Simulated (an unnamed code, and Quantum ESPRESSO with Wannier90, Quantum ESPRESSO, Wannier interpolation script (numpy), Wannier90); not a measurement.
# 1 ML Cr on Rh(001), 1 substrate layers in the unnamed code and in Quantum ESPRESSO with Wannier90

The same cell of 1 ML Cr on Rh(001), 1 substrate layers goes through two programs. Which numbers are robust?

Method: PBE, plane waves, spinors with spin–orbit coupling; Wannier interpolation on the unnamed code's states, and Quantum ESPRESSO with Wannier90.

### Step 1. Set-up

The cell holds 2 atoms: 1 Rh and 1 Cr. Its edges and angles: a = 2.684 Å, b = 2.684 Å, c = 15.809 Å, α = 90.0°, β = 90.0°, γ = 90.0°. pseudomorphic film on a typed substrate lattice, hard-sphere layer spacings, unrelaxed, 14 A of vacuum. Vacuum lies along c.

 

### Step 2. SCF on spinors, the unnamed code

Anomalous and spin Hall currents need spin–orbit coupling here, so the states are spinors from the start. The run fixes the density and the energy scale for the windows of the Wannier step. With the coupling on, the direction of the moments lowers the symmetry and decides which components may be finite. A path through the zone is solved too, as a test for the model.

Starting order: parallel moments, majority spin along (0.00, 0.00, 1.00).

input.yaml

```yaml
crystal:
  lattice:
    - [2.683965, 0.0, 0.0]
    - [0.0, 2.683965, 0.0]
    - [0.0, 0.0, 15.809132]
  atoms:
    - { symbol: Rh, position: [0.0, 0.0, 0.442782] }
    - { symbol: Cr, position: [0.5, 0.5, 0.557218], spin: 2.5, spin_axis: [0.0, 0.0, 1.0] }
kpoints:
  mp_grid: { grid: [8, 8, 1] }
  band_path:
    path: [[0.0, 0.0, 0.0], [0.0, 0.5, 0.0], [0.5, 0.5, 0.0], [0.0, 0.0, 0.0]]
    npoints: 15
scf:
  occupations: { method: fermi_dirac, width: 0.05 }
  n_extra_bands: 23
  max_iter: 120
hamiltonian:
  xc: pbe
  pseudopotentials: { kind: nc_fr }
magnetization:
  noncollinear: true
  spin_orbit: true
basis:
  ecutwfc: 1020.0
output:
  write_bands: true
  eigenvalues: true
checkpoint:
  write: ck
```

Launch:

```console
> dft run input.yaml --threads 2 --pin off --max-ram 6144MiB --backend cpu --events-out ev --progress --plain --runs-dir out
```

Numbers of over 12 decimals in the logs are rounded to 6 here.

The log of the run:

```text
Warning: basis.ecutwfc = 1020 eV is below the records' recommended 1278.935154 eV, and the density's cutoff is lower with it unless basis.ecutrho_ratio is high enough to keep the records' density cutoff: compare with a run at a higher cutoff
scf.n_extra_bands = 23 over 31 filled bands (N_el = 31.0): the run solves 54 bands
Engine: dft, aarch64-unknown-linux-gnu
Pseudopotentials: kind: nc_fr
[...]
k-point 0: bands = [... 27 lower, 0.5362, 0.6278, 0.8919, 1.2721, 1.6114, 1.6919, 1.8373, 1.9780, ... 19 higher]
  k-point 1: bands = [... 27 lower, 0.5168, 0.6551, 0.9760, 1.1608, 1.3141, 1.3962, 1.8816, 1.9375, ... 19 higher]
  k-point 2: bands = [... 27 lower, 0.4377, 0.5569, 0.6299, 0.8272, 1.6488, 1.6919, 1.7402, 2.0923, ... 19 higher]
  k-point 14: bands = [... 27 lower, 1.3568, 2.2012, 2.4664, 3.0239, 3.0396, 3.0681, 3.1290, 4.6779, ... 19 higher]
[key lines of the parts left out:]
SCF converged after 22 iterations
Magnetization: |M| = 3.8636 μB,  M = (+0.0000, -0.0000, +3.8636) μB
Free energy (F): -5610.715005 eV
Fermi energy:    1.470705 eV
```

Run time: 2.5 min. Hardware: 2 threads of Arm Neoverse V2, shared host; peak memory 1.3 GiB.

Read from the output:

- Fermi energy: 1.471 eV
- magnetization: 3.864 μB

The run ends ferromagnetic, in the typed pattern.

The cutoff lies under the one recommended for these potentials, to save time; total energies need not be converged at it.

### Step 3. Wannier functions

The dense sums are done on a tight-binding model made from this coarse mesh. The frozen window covers the Fermi energy, where the model has to be best; the outer window reaches high to give the trial orbitals states to project on.

Trial orbitals: Rh 5s, Rh 5p, Rh 4d, Cr 4s, Cr 4p and Cr 3d (36 spinor functions). The windows are counted from the Fermi energy of the run before: outer to 38.0 eV above it, frozen to 3.0 eV.

input.yaml, the sections that differ from step 2:

```yaml
kpoints:
  mp_grid: { grid: [8, 8, 1] }
checkpoint:
  read: ck
  post_process_only: true
output:
  wannier:
    kmesh: [5, 5, 1]
    projections:
      - { species: Rh, l: s, shell: 5 }
      - { species: Rh, l: p, shell: 5 }
      - { species: Rh, l: d, shell: 4 }
      - { species: Cr, l: s, shell: 4 }
      - { species: Cr, l: p, shell: 4 }
      - { species: Cr, l: d, shell: 3 }
    seedname: w
    disentanglement: { window: [-5.12, 39.47], frozen_window: [-5.12, 4.47] }
# crystal, scf, hamiltonian, magnetization, basis: as in step 2
```

The log of the run:

```text
[...]
Rh: the file doesn't list 5p, so it is added from the neutral free atom
Cr: the file doesn't list 4p, so it is added from the neutral free atom
[...]
Crystal: 2 atoms, lattice volume = 113.884 Å³
Basis set: ecut = 1020 eV, 8347 PW (Γ)
Bands: 54, of which v1, the nominal top of the filled ones, is band 31 counted from 1 (30 counted from 0)
Symmetry: 4 space group operations + 4 with time reversal
[...]
--- Band table (eV; the first three rows and the last of 15) ---
  k-point 0: bands = [... 27 lower, 0.5362, 0.6278, 0.8919, 1.2721, 1.6114, 1.6919, 1.8373, 1.9780, ... 19 higher]
  k-point 1: bands = [... 27 lower, 0.5168, 0.6551, 0.9760, 1.1608, 1.3141, 1.3962, 1.8816, 1.9375, ... 19 higher]
  k-point 2: bands = [... 27 lower, 0.4377, 0.5569, 0.6299, 0.8272, 1.6488, 1.6919, 1.7402, 2.0923, ... 19 higher]
  k-point 14: bands = [... 27 lower, 1.3568, 2.2012, 2.4664, 3.0239, 3.0396, 3.0681, 3.1290, 4.6779, ... 19 higher]
[key lines of the parts left out:]
Magnetization: |M| = 3.8636 μB,  M = (+0.0000, +0.0000, +3.8636) μB
Free energy (F): -5610.715005 eV
Fermi energy:    1.470705 eV
```

Run time: 8.4 min. Hardware: 2 threads; peak memory 2.3 GiB; 17 min of CPU time.

The run warns that some states missed the solver's threshold; the test on the path below shows whether that reached the model.

The run wrote the overlaps, projections and energies for the next step.

### Step 4. Sums over the zone

Now the model is summed over the zone. Several meshes show the convergence; the finer ones use the symmetry of the state to skip equivalent points.

A script picks the subspace from the projections, lowers the spread by a short descent, and takes spin and orbital operators from the orthonormalised projections. Pairs of states closer than 0.02 eV are damped in the spin and orbital sums (the key broadening serves the optics alone). Meshes are rounded to multiples of the Wannier mesh, and the results are averaged over the point group, which imposes its zeros and equalities. The tops of the windows are set anew from the energies on the Wannier mesh. The cell holds 15.8 Å along the normal, vacuum included. Logs give S/cm of that cell; tables and results give the sheet's conductance, and components with a current or field along the normal have no meaning. The axis is that of the majority spin, which the programs print as a positive magnetization.

berry.in

```
seed = w
model = projections
fermi_energy = 1.47071
temperature = 300
threads = 2
electrons = 15
moments = -0.000 0.000 -0.023  0.000 -0.000 3.143
meshes = 60 60 1  130 130 1  195 195 1
reduce_mesh = true
outer_window = -5.12 39.21
frozen_window = -5.12 4.47
subspace_iterations = 15
spread_steps = 150
start = atomic
broadening = 0.1
plane = -0.5 -0.5 -0.0  1 0 0  0 1 0
plane_points = 61
node_window = 0.2
node_mesh = 14
tight_binding_limit = true
bands_file = bands.tsv
path = 0 0 0  0 0.5 0  0.5 0.5 0  0 0 0
check_window = 1.5
```

Launch:

```console
> python berry.py berry.in
```

The log of the run:

```text
Wannier interpolation of Berry-phase quantities

 bands 162, functions 36, k-points 25 (5 5 1), neighbours 6
 states in the outer window: 130 to 145; frozen: 19 to 23
 subspace: Omega_I = 29.8266 A^2 after 15 iterations; least singular value of the projections 5.53e-02; spread descent 53 steps; share on the trial orbitals 0.9549
 total spread 41.0350 A^2
   n      centre (A)                     spread (A^2)
   1    0.0000    0.0000    7.6254     1.4613
   2    0.0000    0.0000    7.6430     1.4487
   3    0.0000    0.0000    5.7335     1.2149
   4    0.0000    0.0000    5.7439     1.2622
   5    0.0000    0.0000    6.5707     1.6610
   6    0.0000    0.0000    6.5749     1.6457
[...]
sums are averaged over 8 operations of the point group (4 with time reversal)
 Fermi level of the model for 15 electrons at 300 K: 1.4717 eV (+1 meV from the typed one)

 bands on the path within 1.5 eV of the Fermi level: miss against the run's own, r.m.s. 12.5 meV, largest 64 meV (868 levels)
 model ready after 8 s

 anomalous Hall conductivity at the Fermi level (S/cm)
   mesh            T = 0: yz          zx          xy    |  T: yz          zx          xy       seconds   points summed
   60   60    1          0.0         0.0       -68.5  |         0.0         0.0      -136.6       4.9      3600
  130  130    1          0.0         0.0      -111.1  |         0.0         0.0      -134.6       3.6      2625
  195  195    1          0.0         0.0       -98.5  |         0.0         0.0      -134.3       7.2      5250
 mesh 60 60 1: spin Hall z:xy x:yz y:zx      27.0       6.8      31.2; orbital     962.2     -34.3     295.8; Nernst   0.000   0.000  -1.006
 mesh 130 130 1: spin Hall z:xy x:yz y:zx      27.0       7.0      34.8; orbital     967.7     -34.4     289.0; Nernst   0.000   0.000  -1.082
 mesh 195 195 1: spin Hall z:xy x:yz y:zx      27.2       7.0      33.3; orbital     966.7     -34.2     290.0; Nernst   0.000   0.000  -0.995
 without the off-diagonal position elements, mesh 130 130 1, at T:         0.0         0.0      -137.0
 largest part removed by the averaging on the shifted mesh 60 60 1 (noise of model and mesh): ahc 1, shc 11, ohc 16

 at the Fermi level, T = 300 K: states below 15.000, density of states 2.354 /eV a cell
 anomalous Nernst conductivity yz zx xy (A/(m K)):     0.000     0.000    -0.995
 plasma energies xx yy zz (eV):    3.556    3.556    0.000
 spin moment of the model (muB):    0.000    0.000    3.869
 orbital moment about the atoms (muB):   0.0000   0.0000  -0.0364
 spin Hall conductivity ((hbar/e) S/cm); rows current, columns field
   x         0.0        0.0        0.0
             0.0        0.0        7.0
             0.0      -33.3        0.0
   y         0.0        0.0       -7.0
             0.0        0.0        0.0
            33.3        0.0        0.0
   z         0.0       27.2        0.0
           -27.2        0.0        0.0
             0.0        0.0        0.0
 orbital (atom-centred) Hall conductivity ((hbar/e) S/cm); rows current, columns field
   x         0.0        0.0        0.0
             0.0        0.0      -34.2
             0.0     -290.0        0.0
   y         0.0        0.0       34.2
             0.0        0.0        0.0
           290.0        0.0        0.0
   z         0.0      966.7        0.0
          -966.7        0.0        0.0
             0.0        0.0        0.0
 Berry curvature dipole D_ab:   0.0000  -0.0216   0.0000   0.0216   0.0000   0.0000   0.0000   0.0000   0.0000

[...]
curvature map on 61 x 61 points: largest |Omega| x y z (A^2)       11.7       11.7      119.0

 touching points of neighbouring bands within 0.2 eV: 0 found (1 s; the search isn't exhaustive)
    k (fractional)              lower band  E-EF (eV)  Chern number

 done after 30 s
```

It took 30 s on 2 threads; peak memory 0.35 GiB.

The model follows the run's bands within 1.5 eV of the Fermi energy to 12 meV r.m.s. and 64 meV at worst, inside the 50 and 400 meV that were set as limits.

On the meshes from coarse to fine the Hall conductance at 300 K reads -0.557, -0.549 and -0.548 e²/h. The last step changes it by under 1 %, so at the Fermi energy the sum has settled for this model.

On the meshes from coarse to fine the spin Hall component z:xy at 300 K reads 0.110, 0.110 and 0.111 (hbar/e) e²/h. The value is small, and the last step changes it by about 8.2e-4.

T = 300 K, mesh [195, 195, 1]. Table of anomalous Hall conductivity, xy by shift of the Fermi energy, zero at the neutral filling:

```csv
shift of the Fermi energy (eV),"anomalous Hall conductivity, xy (e²/h)"
-1.50,-0.487
-1.35,4.18
-1.20,3.16
-1.05,4.19
-0.95,3.15
-0.80,1.22
-0.65,0.544
-0.50,-0.488
-0.35,0.49
-0.20,-0.778
-0.05,-0.997
0.00,-0.548
0.05,-0.397
0.20,0.441
0.35,-2.42
0.50,-1.49
0.65,-0.451
0.80,-0.88
0.95,-1.31
1.05,-0.52
1.20,-0.08
1.35,-0.088
1.50,0.119
```

T = 300 K, mesh [195, 195, 1]. Table of spin Hall conductivity, z:xy by shift of the Fermi energy, zero at the neutral filling:

```csv
shift of the Fermi energy (eV),"spin Hall conductivity, z:xy ((hbar/e) e²/h)"
-1.50,0.963
-1.35,0.76
-1.20,1.83
-1.05,0.395
-0.95,-0.397
-0.80,-0.824
-0.65,-0.28
-0.50,0.225
-0.35,0.25
-0.20,0.193
-0.05,0.189
0.00,0.111
0.05,0.132
0.20,0.265
0.35,0.96
0.50,0.651
0.65,0.229
0.80,0.333
0.95,-0.161
1.05,-0.06
1.20,0.094
1.35,0.063
1.50,0.211
```

### Step 5. Self-consistent run, Quantum ESPRESSO

The second program starts from the same cell and the same pattern of moments (typed as fractions of the valence charge, somewhat larger).

Starting order: parallel moments, majority spin along (0.00, 0.00, 1.00).

scf.in

```
&control
  calculation = 'scf', prefix = 'w', outdir = './tmp', pseudo_dir = './pseudo'
/
&system
  ibrav = 0, nat = 2, ntyp = 2
  ecutwfc = 80
  occupations = 'smearing', smearing = 'fd', degauss = 0.003675
  nbnd = 55
  noncolin = .true., lspinorb = .true.
  starting_magnetization(2) = 0.268, angle1(2) = 0.0000, angle2(2) = 0.0000
/
&electrons
  conv_thr = 1e-09, mixing_beta = 0.4, mixing_mode = 'plain', electron_maxstep = 100
/
CELL_PARAMETERS angstrom
 2.68396500 0.00000000 0.00000000
 0.00000000 2.68396500 0.00000000
 0.00000000 0.00000000 15.80913200
ATOMIC_SPECIES
 Rh 1.0 Rh.upf
 Cr 1.0 Cr.upf
ATOMIC_POSITIONS crystal
 Rh 0.00000000 0.00000000 0.44278200
 Cr 0.50000000 0.50000000 0.55721800
K_POINTS automatic
 8 8 1 0 0 0
```

Launch:

```console
> OMP_NUM_THREADS=1 mpirun -n 2 pw.x -nk 2 -in scf.in > scf.out
```

The log of the run:

```text
[excerpt: banner, timings and solver notes left out]
Program PWSCF v.7.5 starts
     bravais-lattice index     =            0
     lattice parameter (alat)  =       5.0720  a.u.
     unit-cell volume          =     768.5256 (a.u.)^3
     number of atoms/cell      =            2
     number of atomic types    =            2
     number of electrons       =        31.00
     number of Kohn-Sham states=           55
[...]
Called by *egterg:
     Called by h_psi:
     General routines
     Parallel routines
=------------------------------------------------------------------------------=
   JOB DONE.
=------------------------------------------------------------------------------=
=------------------------------------------------------------------------------=
   JOB DONE.
=------------------------------------------------------------------------------=
[key lines of the parts left out:]
total magnetization       =     0.00    -0.00     3.86 Bohr mag/cell
!    total energy              =    -412.38351979 Ry
the Fermi energy is     1.4710 ev
convergence has been achieved in  24 iterations
```

This step gave:

| Item | Value |
| --- | --- |
| Fermi energy | 1.471 eV |
| magnetization | 0, 0, 3.86 μB |
| absolute magnetization | 4.25 μB |

The run ends ferromagnetic, in the typed pattern.

### Step 6. States on the Wannier mesh

This interface needs every point of a uniform mesh, without symmetry, and many empty states for the outer window.

nscf.in

```
&control
  calculation = 'nscf', prefix = 'w', outdir = './tmp', pseudo_dir = './pseudo', verbosity = 'low'
/
&system
  ibrav = 0, nat = 2, ntyp = 2
  ecutwfc = 80
  occupations = 'smearing', smearing = 'fd', degauss = 0.003675
  nbnd = 176
  noncolin = .true., lspinorb = .true.
  starting_magnetization(2) = 0.268, angle1(2) = 0.0000, angle2(2) = 0.0000
  nosym = .true., noinv = .true.
/
&electrons
  conv_thr = 1e-09, mixing_beta = 0.4, mixing_mode = 'plain', electron_maxstep = 100, diago_full_acc = .true.
/
CELL_PARAMETERS angstrom
 2.68396500 0.00000000 0.00000000
 0.00000000 2.68396500 0.00000000
 0.00000000 0.00000000 15.80913200
ATOMIC_SPECIES
 Rh 1.0 Rh.upf
 Cr 1.0 Cr.upf
ATOMIC_POSITIONS crystal
 Rh 0.00000000 0.00000000 0.44278200
 Cr 0.50000000 0.50000000 0.55721800
K_POINTS crystal
25
 0.0000000000 0.0000000000 0.0000000000 0.04000000
 0.0000000000 0.2000000000 0.0000000000 0.04000000
 0.0000000000 0.4000000000 0.0000000000 0.04000000
 ... (the rest of the uniform mesh)
```

Launch:

```console
> OMP_NUM_THREADS=1 mpirun -n 2 pw.x -nk 2 -in nscf.in > nscf.out
```

The log of the run:

```text
[excerpt: banner, timings and solver notes left out]
[banner, memory and clock lines left out]
     bravais-lattice index     =            0
     lattice parameter (alat)  =       5.0720  a.u.
     unit-cell volume          =     768.5256 (a.u.)^3
     number of atoms/cell      =            2
     number of atomic types    =            2
     number of electrons       =        31.00
     number of Kohn-Sham states=          176
     kinetic-energy cutoff     =      80.0000  Ry
     charge density cutoff     =     320.0000  Ry
[...]
35.8870  36.1053  36.2051  36.3606  36.4627  36.5919  36.6825  36.8595
    36.9608  37.0095  37.2188  37.2727  37.3124  37.5915  37.8102  38.0293
    38.0553  38.2349  38.4078  38.4433  38.4697  38.5104  38.7905  38.8211
    39.0844  39.1818  40.0322  40.1080  40.4085  40.4282  40.4367  40.6091
    41.0499  41.0621  41.1353  41.5863  41.7621  41.9460  42.0524  42.0842
     the Fermi energy is     1.5910 ev
     (compare with:     1.4710 eV, computed in scf)
     XML data file, pseudopotentials, collected wavefunctions
```

### Step 7. The interface to Wannier90

Overlaps between neighbouring points give spreads and the position operator; the spin matrices serve the spin current.

pw2wan.in

```
&inputpp
  outdir = './tmp', prefix = 'w', seedname = 'w'
  write_mmn = .true., write_amn = .true., write_spn = .true., spn_formatted = .true.
/
```

Launch:

```console
> OMP_NUM_THREADS=1 mpirun -n 2 pw2wannier90.x -in pw2wan.in > pw2wannier90.out
```

The log of the run:

```text
[excerpt: banner, timings and solver notes left out]
[banner, memory and clock lines left out]
     Reading nscf_save data
     ./tmp/w.save/
     IMPORTANT: XC functional enforced from input :
     Exchange-correlation= PBE
                           (   1   4   3   4   0   0   0)
     Any further DFT definition will be discarded
     Please, verify this is what you really want
     Reading collected, re-writing distributed wavefunctions
      Spin CASE ( non-collinear )
  Wannier mode is: standalone
  -----------------
  *** Reading nnkp
  -----------------
[...]
0.000000    0.000000    2.608070  1  1  1    1.000000
[... cut ...]
  *** Compute  A projections
  Number of local k points =       25
  AMN calculated
  ---------------
  *** Compute  M
  ---------------
  Number of local k points =       25
  MMN calculated
  ------------------
  *** Compute  Spin
  ------------------
  Number of local k points =       25
  SPIN calculated
  *** Orbital terms are not computed
  *** SHC terms are not computed
  ----------------
  *** Write bands
  ----------------
  *** Plot info is not printed
  *** Parity info is not printed
  ------------
  *** Stop pp
  ------------
     Internal routines:
     Internal routines:
```

(Part 1 of 2 ends here.)

[Logs and program files are shortened in this print: banners, set-up blocks, solver, clock and traceback lines can be left out without a mark of their own.]

[Logs are printed without paths, hosts, clocks, repeated set-up lines and the standing remarks that a program may print on its own settings, such as how far it seeks lower states.]

[Hosts, paths, dates, database ids (printed as entryN), source tags and the programs' standing remarks are cut or masked in the printed files.]

[Where a cell is said to come from a database of computed structures, the database is the Materials Project.]

[Lattice constants of own cells that a recipe calls measured were typed without a cited source.]
